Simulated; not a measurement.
# Calculated records

```json
{"subject": "Ta2CF2 MXene monolayer in a perpendicular field", "lattice_ang": [[3.1825, -0.0, -0.0], [-1.5912, 2.7561, -0.0], [0.0, 0.0, 23.0035]], "atoms": [["F", 0.3333, 0.6667, 0.3912], ["Ta", 0.6667, 0.3333, 0.4524], ["C", 1.0, 1.0, 0.5], ["Ta", 0.3333, 0.6667, 0.5476], ["F", 0.6667, 0.3333, 0.6088]], "method": "plane-wave DFT, PBE-D3(BJ), built-in PAW (and 10 further levels or steps)", "program": "unnamed code", "settings_of_one_run": "cutoff 420 eV, 18×18×1 k-mesh, smearing width 0.02585 eV, 1 layers, stack Ta2CF2 MXene monolayer, PAW set soft 2", "cost": "18 runs, 4.1 min in all on 4 threads of Arm Neoverse V1, shared host (the runs of this entry)", "notes": "The program’s warnings: xc potential rough in thin density. Across the functionals the thickness runs from 5.17 to 5.30 Å; those runs use a coarser k-mesh, so they are to be compared with each other. There is no gap over 0.03 eV, with or without the field. The main runs have no spin polarisation; a magnetic state could lie lower and would change these results. Spin-orbit coupling is left out, which matters for the bands of elements this heavy. The MXene’s terminations sit over the metal atoms of its far layer; the site over carbon or nitrogen, which some compounds prefer, was not run.", "results": {"gap_without_field": "none", "work_function_upper_face": "3.83 eV", "equivalent_conductor_thickness_atoms_held": "5.31 Å", "equivalent_conductor_thickness_atoms_relaxed": "5.99 Å", "equivalent_conductor_thickness_lda": "5.30 Å", "equivalent_conductor_thickness_pbe": "5.29 Å", "equivalent_conductor_thickness_r2scan": "5.20 Å", "equivalent_conductor_thickness_hse06": "5.17 Å"}}
```

[Logs are printed without paths, hosts, clocks, repeated set-up lines and the standing remarks that a program may print on its own settings, such as how far it seeks lower states.]

[Hosts, paths, dates, database ids (printed as entryN), source tags and the programs' standing remarks are cut or masked in the printed files.]

[Maps of the electrostatic potential energy from the program leave out the sawtooth potential of an applied field or a dipole correction, so their vacuum need not be flat; planar profiles and work functions include it.]
